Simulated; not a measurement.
**Simulated STM of Hf2NOS MXene, 3 layers, AB**

Wanted: filled- and empty-state images of Hf2NOS MXene, 3 layers, AB.

Main program and level: unnamed code; plane-wave DFT, PBE-D3(BJ), built-in PAW, in the first sound run; inputs show where later runs differ.

This is a report of a sequence of runs, with most program output left out.

**1. Starting point**

The cell holds 15 atoms: 3 S, 6 Hf, 3 N and 3 O. Cell: a = 3.217 Å, b = 3.217 Å, c = 76.610 Å, α = 90.0°, β = 90.0°, γ = 120.0°. Vacuum lies along c.

Coordinates:

```cif
data_structure
_symmetry_space_group_name_H-M 'P 1'
_symmetry_Int_Tables_number 1
_cell_length_a 3.2175
_cell_length_b 3.2175
_cell_length_c 76.6096
_cell_angle_alpha 90.000
_cell_angle_beta 90.000
_cell_angle_gamma 120.000
_cell_volume 686.83
loop_
_atom_site_label
_atom_site_type_symbol
_atom_site_fract_x
_atom_site_fract_y
_atom_site_fract_z
_atom_site_occupancy
S1 S 0.33333 0.66667 0.35113 1
Hf2 Hf 0.66667 0.33333 0.37534 1
N3 N 0.00000 0.00000 0.39191 1
Hf4 Hf 0.33333 0.66667 0.40848 1
O5 O 0.66667 0.33333 0.42471 1
S6 S 0.66667 0.33333 0.46321 1
Hf7 Hf 0.00000 0.00000 0.48742 1
N8 N 0.33333 0.66667 0.50399 1
Hf9 Hf 0.66667 0.33333 0.52057 1
O10 O 0.00000 0.00000 0.53679 1
S11 S 0.33333 0.66667 0.57529 1
Hf12 Hf 0.66667 0.33333 0.59950 1
N13 N 0.00000 0.00000 0.61608 1
Hf14 Hf 0.33333 0.66667 0.63265 1
O15 O 0.66667 0.33333 0.64887 1
```

**2. Relaxation**

The starting cell is a guess, so the in-plane lattice and the atoms are relaxed first, with the slab cut off from its images along the normal.

input.yaml

```yaml
crystal:
  lattice:
    - [3.2175, 0.0, 0.0]
    - [-1.60875, 2.7864367367, 0.0]
    - [0.0, 0.0, 76.6095781403]
  atoms:
    - { symbol: S, position: [0.3333333333, 0.6666666667, 0.351131029] }
    - { symbol: Hf, position: [0.6666666667, 0.3333333333, 0.375340599], spin: 1.0 }
    - { symbol: "N", position: [0.0, 0.0, 0.3919121532] }
    - { symbol: Hf, position: [0.3333333333, 0.6666666667, 0.4084837074], spin: 1.0 }
    - { symbol: O, position: [0.6666666667, 0.3333333333, 0.42470572] }
    - { symbol: S, position: [0.6666666667, 0.3333333333, 0.4632126544] }
    - { symbol: Hf, position: [0.0, 0.0, 0.4874222245], spin: -1.0 }
    - { symbol: "N", position: [0.3333333333, 0.6666666667, 0.5039937787] }
    - { symbol: Hf, position: [0.6666666667, 0.3333333333, 0.520565333], spin: -1.0 }
    - { symbol: O, position: [0.0, 0.0, 0.5367873456] }
    - { symbol: S, position: [0.3333333333, 0.6666666667, 0.57529428] }
    - { symbol: Hf, position: [0.6666666667, 0.3333333333, 0.59950385], spin: 1.0 }
    - { symbol: "N", position: [0.0, 0.0, 0.6160754042] }
    - { symbol: Hf, position: [0.3333333333, 0.6666666667, 0.6326469584], spin: 1.0 }
    - { symbol: O, position: [0.6666666667, 0.3333333333, 0.648868971] }
  periodic: [true, true, false]
magnetization:
  spin_polarized: true
kpoints:
  mp_grid: { grid: [10, 10, 1] }
hamiltonian:
  xc: pbe
  dispersion: d3bj
scf:
  occupations: { method: fermi_dirac, width: 0.05 }
  convergence: { dr2_threshold: 1.0e-09 }
relax:
  f_tol: 0.015
  max_steps: 90
  cell: {}
output:
  write_potential: true
  write_density: true
  volumetric_format: npy
```

Launch:

```bash
> dft run input.yaml --threads 4 --pin off --max-ram 12288MiB --backend cpu --events-out ev --progress --plain --runs-dir out
```

The job ended after 26 min (4 threads of Intel Xeon Platinum 8259CL at 2.50GHz (Skylake/Cascade Lake), shared host; peak memory 3.6 GiB).

The steps of the relaxation:

```tsv
step	energy less that of the first step (eV)	largest force component (eV/Å)	volume (Å³)
1	0.0000	4.0445	686.83
2	-2.4268	1.7309	699.16
3	-2.3377	1.1587	740.49
4	-2.7014	0.2313	714.79
5	-2.7226	0.1046	716.67
6	-2.7505	0.0381	716.54
7	-2.7734	0.0893	716.44
8	-2.7776	0.0923	717.23
9	-2.7790	0.0477	717.42
10	-2.7792	0.0243	717.47
11	-2.7793	0.0010	717.49
12*	-2.8061	0.0046	717.49
13	-2.8052	0.0172	718.92
14	-2.8058	0.0016	718.29
15*	-2.8062	0.0016	718.29
```

Relaxation steps marked * repeat the geometry before them on a plane-wave basis chosen anew for their cell, so energy and pressure can jump there. Relaxation steps 3, 13 were tried and not accepted.

The run keeps the 6 symmetry operations that it works with, so distortions that break them were not tested.

```tsv
cell as run	before	after	change
a (Å)	3.217	3.290	+2.3 %
b (Å)	3.217	3.290	+2.3 %
```

The atoms that moved most (Å, along periodic axes as changes of fractional coordinates times the final cell, across vacuum about the mean position):

```tsv
atom	dx	dy	dz	length
O15	0.000	0.000	-0.820	0.820
S1	0.000	0.000	0.635	0.635
Hf12	0.000	0.000	-0.612	0.612
N13	0.000	0.000	-0.539	0.539
Hf14	0.000	0.000	-0.530	0.530
Hf4	0.000	0.000	0.462	0.462
N3	0.000	0.000	0.447	0.447
S6	0.000	0.000	0.384	0.384
```

The relaxed structure:

```cif
data_structure
_symmetry_space_group_name_H-M 'P 1'
_symmetry_Int_Tables_number 1
_cell_length_a 3.2904
_cell_length_b 3.2904
_cell_length_c 76.6096
_cell_angle_alpha 90.000
_cell_angle_beta 90.000
_cell_angle_gamma 120.000
_cell_volume 718.29
loop_
_atom_site_label
_atom_site_type_symbol
_atom_site_fract_x
_atom_site_fract_y
_atom_site_fract_z
_atom_site_occupancy
S1 S 0.33333 0.66667 0.35942 1
Hf2 Hf 0.66667 0.33333 0.38014 1
N3 N 0.00000 0.00000 0.39775 1
Hf4 Hf 0.33333 0.66667 0.41452 1
O5 O 0.66667 0.33333 0.42664 1
S6 S 0.66667 0.33333 0.46822 1
Hf7 Hf 0.00000 0.00000 0.48895 1
N8 N 0.33333 0.66667 0.50651 1
Hf9 Hf 0.66667 0.33333 0.52332 1
O10 O 0.00000 0.00000 0.53526 1
S11 S 0.33333 0.66667 0.57076 1
Hf12 Hf 0.66667 0.33333 0.59152 1
N13 N 0.00000 0.00000 0.60904 1
Hf14 Hf 0.33333 0.66667 0.62573 1
O15 O 0.66667 0.33333 0.63816 1
```

This step gave:

- energy at zero smearing: -99915.5727 eV

The lattice constant a goes from 3.217 to 3.290 Å.

**3. Images and spectra**

This step: plane-wave DFT, PBE-D3(BJ), built-in PAW; Tersoff-Hamann images.

In the Tersoff-Hamann model the current follows the density of the states between the Fermi level and the bias, at the tip's place. That density is a faint tail, so the mesh is dense, empty bands are added and converged tightly, and narrow windows give the spectrum.

The cell differs from the one that the last finished run ended in (c 76.610 → 38.355 Å).

input.yaml

```yaml
crystal:
  lattice:
    - [3.2903668793, 0.0, 0.0]
    - [-1.6451834396, 2.8495413052, 0.0]
    - [0.0, 0.0, 38.3545035571]
  atoms:
    - { symbol: S, position: [0.3333333333, 0.6666666667, 0.2216167389] }
    - { symbol: Hf, position: [0.6666666667, 0.3333333333, 0.263018965] }
    - { symbol: "N", position: [0.0, 0.0, 0.2981796164] }
    - { symbol: Hf, position: [0.3333333333, 0.6666666667, 0.3316710209] }
    - { symbol: O, position: [0.6666666667, 0.3333333333, 0.3558829347] }
    - { symbol: S, position: [0.6666666667, 0.3333333333, 0.4389426069] }
    - { symbol: Hf, position: [0.0, 0.0, 0.4803543474] }
    - { symbol: "N", position: [0.3333333333, 0.6666666667, 0.515415824] }
    - { symbol: Hf, position: [0.6666666667, 0.3333333333, 0.5490019087] }
    - { symbol: O, position: [0.0, 0.0, 0.5728471045] }
    - { symbol: S, position: [0.3333333333, 0.6666666667, 0.6437634802] }
    - { symbol: Hf, position: [0.6666666667, 0.3333333333, 0.6852227457] }
    - { symbol: "N", position: [0.0, 0.0, 0.7202249314] }
    - { symbol: Hf, position: [0.3333333333, 0.6666666667, 0.7535564475] }
    - { symbol: O, position: [0.6666666667, 0.3333333333, 0.7783832611] }
kpoints:
  mp_grid: { grid: [24, 24, 1] }
hamiltonian:
  xc: pbe
  dispersion: d3bj
scf:
  occupations: { method: fermi_dirac, width: 0.05 }
  convergence: { dr2_threshold: 1.0e-09 }
  n_extra_bands: 24
efield:
  axis: 3
  dipole_correction: true
  ramp_position: 0.97
  ramp_width: 0.06
output:
  band_densities:
    - { e_range: [-1.2, 0] }
    - { e_range: [-2.0, 0] }
    - { e_range: [-2.8, 0] }
    - { e_range: [0, 1.2] }
    - { e_range: [0, 2.0] }
    - { e_range: [0, 2.8] }
    - { e_range: [-3.0, -2.8] }
    - { e_range: [-2.8, -2.6] }
    - { e_range: [-2.6, -2.4] }
    - { e_range: [-2.4, -2.2] }
    - { e_range: [-2.2, -2.0] }
    - { e_range: [-2.0, -1.8] }
    - { e_range: [-1.8, -1.6] }
    - { e_range: [-1.6, -1.4] }
    - { e_range: [-1.4, -1.2] }
    - { e_range: [-1.2, -1.0] }
    - { e_range: [-1.0, -0.8] }
    - { e_range: [-0.8, -0.6] }
    - { e_range: [-0.6, -0.4] }
    - { e_range: [-0.4, -0.2] }
    - { e_range: [-0.2, 0.0] }
    - { e_range: [0.0, 0.2] }
    - { e_range: [0.2, 0.4] }
    - { e_range: [0.4, 0.6] }
    - { e_range: [0.6, 0.8] }
    - { e_range: [0.8, 1.0] }
    - { e_range: [1.0, 1.2] }
    - { e_range: [1.2, 1.4] }
    - { e_range: [1.4, 1.6] }
    - { e_range: [1.6, 1.8] }
    - { e_range: [1.8, 2.0] }
    - { e_range: [2.0, 2.2] }
    - { e_range: [2.2, 2.4] }
    - { e_range: [2.4, 2.6] }
    - { e_range: [2.6, 2.8] }
    - { e_range: [2.8, 3.0] }
  band_residual_tolerance: 0.0001
  dos: { projected: true, e_range: [-5, 4] }
  write_potential: true
  write_density: true
  volumetric_format: npy
```

It took 2.5 min on 4 threads; peak memory 3.2 GiB; 9.8 min of CPU time.

This step gave:

```yaml
energy_at_zero_smearing: -99915.5531 eV
work_function_upper_face: 4.431 eV
work_function_lower_face: 5.411 eV
dipole_along_the_normal: 0.05078 e·Å
decay_constant_at_minus_1p2_v: 1.324 Å⁻¹
decay_constant_at_minus_2_v: 1.314 Å⁻¹
decay_constant_at_minus_2p8_v: 1.326 Å⁻¹
decay_constant_at_plus_1p2_v: 1.157 Å⁻¹
decay_constant_at_plus_2_v: 0.9151 Å⁻¹
decay_constant_at_plus_2p8_v: 0.7709 Å⁻¹
step_between_the_vacuum_levels: -0.9801 eV
```

Tip height over the top atom over a1 and a2. Constant current at the density 2.859e-06 e/Å^3, sample bias +1.2 V.

Ten even steps from '0' (3.39 Å) to '9' (3.54 Å):
```
001234567888888765432100
012345678899988765432100
123456778999987765432111
234567789999987765432222
345677899999987765433333
556778999999987765544444
667789999999987766555555
778899999999988776666666
788999999999988777666677
889999999999988877777778
889999999999888888888888
889999999998888888888888
888888888888889999999988
888777778888899999999988
777777777788899999999888
766666667778899999998877
655555566778899999988776
544444556678899999887665
333333456678899998876654
222223456678899988766543
111123456678899887665432
000123456778888877654321
000123456788888876543210
000123567788888776532100
```
Columns: a1 from 0 to 0.958; rows upwards: a2 from 0 to 0.958.

Tip height over the top atom over a1 and a2. Constant current at the density 1.742e-04 e/Å^3, sample bias +2.8 V.

Values in Å, 12 rows by 16 columns, each cell a mean:
```
3.48 3.49 3.49 3.50 3.51 3.51 3.52 3.52 3.52 3.52 3.51 3.51 3.50 3.49 3.49 3.48
3.49 3.50 3.51 3.52 3.53 3.53 3.54 3.54 3.53 3.53 3.52 3.51 3.50 3.49 3.48 3.48
3.50 3.51 3.52 3.53 3.54 3.55 3.55 3.55 3.54 3.53 3.52 3.51 3.49 3.49 3.48 3.49
3.50 3.52 3.53 3.54 3.55 3.55 3.55 3.55 3.54 3.53 3.51 3.50 3.49 3.48 3.48 3.49
3.51 3.52 3.54 3.55 3.55 3.55 3.55 3.54 3.53 3.51 3.50 3.48 3.47 3.47 3.48 3.49
3.51 3.52 3.54 3.54 3.55 3.54 3.53 3.52 3.51 3.49 3.48 3.47 3.46 3.47 3.48 3.49
3.51 3.52 3.53 3.53 3.53 3.53 3.52 3.50 3.49 3.47 3.46 3.45 3.45 3.46 3.48 3.49
3.50 3.51 3.52 3.52 3.52 3.51 3.49 3.48 3.47 3.46 3.45 3.45 3.45 3.46 3.48 3.49
3.50 3.50 3.50 3.50 3.50 3.49 3.48 3.47 3.46 3.45 3.45 3.45 3.46 3.47 3.48 3.49
3.49 3.49 3.49 3.49 3.49 3.48 3.47 3.47 3.46 3.46 3.46 3.46 3.47 3.47 3.48 3.49
3.49 3.49 3.48 3.48 3.48 3.48 3.48 3.48 3.48 3.48 3.48 3.48 3.48 3.48 3.48 3.48
3.48 3.48 3.49 3.49 3.49 3.50 3.50 3.50 3.50 3.50 3.50 3.50 3.49 3.49 3.49 3.48
```
Columns: a1 from 0 to 0.958; rows upwards: a2 from 0 to 0.958.

Tip height over the top atom over a1 and a2. Constant current at the density 1.778e-06 e/Å^3, sample bias -1.2 V.

Ten even steps from '0' (3.40 Å) to '9' (3.59 Å):
```
444444444444444444444444
444433333333333333344444
444333322222222333344444
443332221111122233344444
443322111001112233444554
443321100000112334455555
543221000000122345556655
543211000001123455666665
543210000001234566777766
543210000012345667777766
543211001123456778888776
543211111234567888888876
543221122345678899998876
543222223456788999998876
543322334567889999998876
543333345667899999998766
543333455678899999988765
443334456778899999887765
444444556778899998877655
444444566778888888776654
444445566777888877766554
444445556667777766655544
444444555666666665554444
444444455555555555444444
```
Columns: a1 from 0 to 0.958; rows upwards: a2 from 0 to 0.958.

Tip height over the top atom over a1 and a2. Constant current at the density 2.104e-06 e/Å^3, sample bias -2 V.

Ten even steps from '_' (3.41 Å) to '@' (3.59 Å):
```
================================================
====--------------------------------------======
====--------::::::::::::::::::::--------========
====----::::::..............::::::----==========
====----::::......____......::::----============
====--::::....__________....::::--====++++++++++
====--::....____________....::--====++++++++++++
++==--::....__________....::--==++++**********++
++==--::..____________..::--==++++****####****++
++==--::..__________..::--==++****##########****
++==--::....____....::--==++**####%%%%%%%%####**
++==--::..........::--==++**####%%%%%%%%%%####**
++==--::........::--==++**##%%%%@@@@@@@@%%%%##**
++==--::::::::::--==++**##%%%%@@@@@@@@@@%%%%##**
++==--::::::::--==++**####%%@@@@@@@@@@@@%%####**
++==----::----==++++**##%%@@@@@@@@@@@@@@%%##**++
====--------====++**##%%%%@@@@@@@@@@@@%%%%##**++
====------====++****##%%%%@@@@@@@@@@%%%%##****++
====----====++++**####%%%%@@@@@@@@%%%%####**++++
====--======++++**####%%%%%%%%%%%%%%####**++++==
============++++****######%%%%######****++++====
============++++******##########******++++======
============++++++++************++++++++========
================++++++++++++++++++==============
```
Columns: a1 from 0 to 0.958; rows upwards: a2 from 0 to 0.958.

Density over a1 and a2. Constant height 3.5 Å over the top atom, sample bias +1.2 V.

Values in units of 1e-6 e/Å³, 12 rows by 16 columns, each cell a mean:
```
2.3 2.4 2.5 2.6 2.8 2.9 3.0 3.1 3.1 3.0 2.9 2.7 2.6 2.5 2.3 2.3
2.4 2.5 2.7 2.8 2.9 3.0 3.1 3.1 3.1 3.0 2.8 2.7 2.6 2.5 2.4 2.4
2.6 2.7 2.8 3.0 3.1 3.1 3.2 3.1 3.1 3.0 2.8 2.7 2.6 2.6 2.5 2.6
2.8 2.9 3.0 3.1 3.2 3.2 3.2 3.1 3.1 3.0 2.9 2.8 2.7 2.7 2.7 2.7
3.0 3.0 3.1 3.1 3.2 3.2 3.1 3.1 3.1 3.0 2.9 2.9 2.9 2.9 2.9 2.9
3.1 3.1 3.1 3.1 3.1 3.1 3.1 3.1 3.1 3.0 3.0 3.0 3.0 3.0 3.0 3.0
3.0 3.0 3.0 3.0 3.0 3.0 3.0 3.0 3.1 3.1 3.1 3.1 3.1 3.1 3.1 3.0
2.9 2.8 2.8 2.8 2.8 2.9 2.9 3.0 3.1 3.1 3.1 3.1 3.1 3.1 3.0 2.9
2.7 2.6 2.6 2.6 2.7 2.8 2.9 3.0 3.1 3.1 3.1 3.1 3.1 3.0 2.9 2.8
2.5 2.5 2.5 2.5 2.6 2.7 2.9 3.0 3.1 3.1 3.1 3.0 2.9 2.8 2.7 2.6
2.4 2.3 2.4 2.5 2.6 2.7 2.9 3.0 3.1 3.1 3.0 2.9 2.8 2.7 2.5 2.4
2.3 2.3 2.4 2.5 2.7 2.8 2.9 3.0 3.1 3.0 2.9 2.8 2.6 2.5 2.4 2.3
```
Columns: a1 from 0 to 0.958; rows upwards: a2 from 0 to 0.958.

Table of local density of states 4 A over the top atom by energy, zero at the Fermi level; values in e/(Å³ eV):

```tsv
energy (eV)	mean over the cell	over O (atom 15)	over Hf (atom 14)
-2.90	2.1e-7	2.9e-7	1.5e-7
-2.70	2.3e-7	2.7e-7	2.0e-7
-2.50	1.6e-7	1.8e-7	1.4e-7
-2.30	8.2e-8	9.8e-8	7.3e-8
-2.10	1.5e-7	1.7e-7	1.4e-7
-1.90	1.4e-7	1.5e-7	1.3e-7
-1.70	2.0e-7	2.1e-7	2.0e-7
-1.50	9.3e-8	9.5e-8	9.3e-8
-1.30	2.8e-8	2.8e-8	2.8e-8
-1.10	7.0e-8	1.2e-7	1.4e-8
-0.90	2.5e-7	3.4e-7	1.5e-7
-0.70	3.6e-7	4.6e-7	2.5e-7
-0.50	4.0e-7	4.7e-7	3.3e-7
-0.30	6.0e-7	6.8e-7	5.2e-7
-0.10	6.8e-7	7.4e-7	6.4e-7
0.10	6.7e-7	7.2e-7	6.6e-7
0.30	7.9e-7	8.0e-7	8.7e-7
0.50	2.3e-7	2.0e-7	3.0e-7
0.70	7.7e-7	8.2e-7	8.4e-7
0.90	1.0e-6	1.1e-6	1.1e-6
1.10	9.4e-7	1.0e-6	1.0e-6
1.30	1.4e-6	1.6e-6	1.5e-6
1.50	1.8e-6	1.9e-6	2.0e-6
1.70	7.0e-6	6.7e-6	7.9e-6
1.90	2.3e-5	2.2e-5	2.5e-5
2.10	3.1e-5	3.0e-5	3.3e-5
2.30	1.4e-5	1.2e-5	1.7e-5
2.50	1.9e-4	1.8e-4	1.9e-4
2.70	1.3e-4	1.3e-4	1.4e-4
2.90	9.7e-5	9.1e-5	1.0e-4
```

States from -1.2 to 0 eV. The planar mean of the window's density by height over the top atom:

```tsv
height over the top atom (Å)	planar mean of the window's density (e/Å³)
1.50	4.2e-4
1.75	2.1e-4
2.00	1.0e-4
2.25	5.2e-5
2.50	2.6e-5
2.75	1.3e-5
3.00	6.8e-6
3.25	3.5e-6
3.50	1.8e-6
3.75	9.1e-7
4.00	4.7e-7
4.25	2.4e-7
4.50	1.3e-7
4.75	6.6e-8
5.00	3.4e-8
5.25	1.8e-8
5.50	9.5e-9
5.75	5.0e-9
6.00	2.7e-9
6.25	1.4e-9
6.50	7.6e-10
6.75	4.1e-10
7.00	2.2e-10
```

Projected DOS per atom over height of the atomic layer and energy from the Fermi level. Layers: S Hf N Hf O S Hf N Hf O S Hf N Hf O from below.

Values in states/eV, 22 rows by 15 columns, each cell a mean:
```
0.11 0.87 0.13 0.70 0.09 0.11 0.89 0.11 0.65 0.07 0.11 0.88 0.14 0.78 0.12
0.09 0.84 0.24 1.79 0.09 0.09 0.86 0.24 1.79 0.09 0.10 0.87 0.27 1.99 0.12
0.12 1.02 0.28 2.03 0.15 0.13 1.05 0.28 2.00 0.15 0.13 0.99 0.28 1.97 0.15
0.17 1.25 0.36 2.12 0.17 0.17 1.22 0.36 2.05 0.15 0.16 1.19 0.34 2.04 0.17
0.14 0.76 0.26 1.26 0.11 0.13 0.78 0.27 1.31 0.11 0.12 0.80 0.27 1.27 0.11
0.12 0.66 0.23 1.12 0.12 0.11 0.64 0.23 1.11 0.12 0.11 0.66 0.23 1.10 0.12
0.12 0.51 0.13 0.52 0.08 0.11 0.52 0.13 0.53 0.08 0.10 0.50 0.12 0.49 0.07
0.16 0.58 0.12 0.55 0.08 0.16 0.60 0.12 0.54 0.08 0.16 0.63 0.12 0.56 0.09
0.13 0.42 0.08 0.45 0.06 0.13 0.43 0.08 0.44 0.07 0.12 0.40 0.08 0.40 0.06
0.18 0.51 0.08 0.44 0.09 0.17 0.54 0.08 0.44 0.10 0.16 0.53 0.08 0.44 0.09
0.17 0.42 0.06 0.28 0.10 0.17 0.44 0.06 0.27 0.10 0.16 0.43 0.06 0.28 0.09
0.16 0.37 0.03 0.19 0.10 0.15 0.38 0.03 0.18 0.10 0.15 0.37 0.04 0.20 0.10
0.17 0.11 0.03 0.03 0.02 0.13 0.10 0.02 0.03 0.02 0.14 0.16 0.03 0.06 0.04
0.58 0.24 0.06 0.03 0.01 0.49 0.19 0.06 0.02 0.01 0.47 0.19 0.06 0.02 0.01
1.40 0.42 0.13 0.03 0.03 1.33 0.40 0.13 0.03 0.03 1.29 0.40 0.12 0.03 0.03
1.17 0.27 0.15 0.03 0.05 1.22 0.28 0.16 0.03 0.06 1.16 0.29 0.14 0.03 0.04
1.85 0.37 0.42 0.09 0.26 1.69 0.35 0.35 0.07 0.20 1.52 0.30 0.33 0.06 0.15
1.33 0.44 0.20 0.06 0.14 1.38 0.44 0.27 0.07 0.17 1.65 0.45 0.32 0.06 0.20
0.61 0.23 0.14 0.04 0.13 0.70 0.27 0.17 0.05 0.23 0.81 0.31 0.11 0.03 0.09
0.94 0.59 0.95 0.13 0.93 0.71 0.50 0.91 0.15 1.15 0.97 0.60 1.01 0.15 1.16
1.08 0.91 1.81 0.39 1.91 1.18 0.91 1.78 0.39 1.83 0.77 0.81 1.70 0.43 2.29
0.73 0.50 0.73 0.27 1.50 0.85 0.56 0.86 0.27 1.19 0.75 0.46 0.59 0.26 1.32
```
Columns: height of the atomic layer (Å) from 8.5 to 29.9 (not evenly spaced); rows upwards: energy from the Fermi level (eV) from -4.97 to 3.92.

Band density in the ca plane at fractional y = 0.333, with atoms of Hf and O and S within 0.2 Å of it.

Ten steps, logarithmic in the rise over the least value, from '0' (0.00 Å⁻³) to '9' (0.13 Å⁻³), each cell a mean:
```
12345566766655432333212355555445665555554321
01235677777765425776423567665335666666666531
00245786678765338999533578545325666775666531
00245776778765327888523577555335666775666531
11245667766665424555312466665445666666655421
23344556665555443322111234455556655555543211
23444445554443455421000122345666445544332111
24444444554443356431000111235676335544321011
23444455555554454321001123345566555554432211
```
Columns run along c (16.0 Å, from fractional 0.19 to 0.61 of the cell), rows up along a (3.3 Å). Atoms in or near the plane, at fractional coordinates: Hf at (0.26, 0.67), O at (0.36, 0.67), S at (0.44, 0.67), Hf at (0.55, 0.67).

(Part 1 of 2 ends here.)

[Logs are printed without paths, hosts, clocks, repeated set-up lines and the standing remarks that a program may print on its own settings, such as how far it seeks lower states.]

[Hosts, paths, dates, database ids (printed as entryN), source tags and the programs' standing remarks are cut or masked in the printed files.]
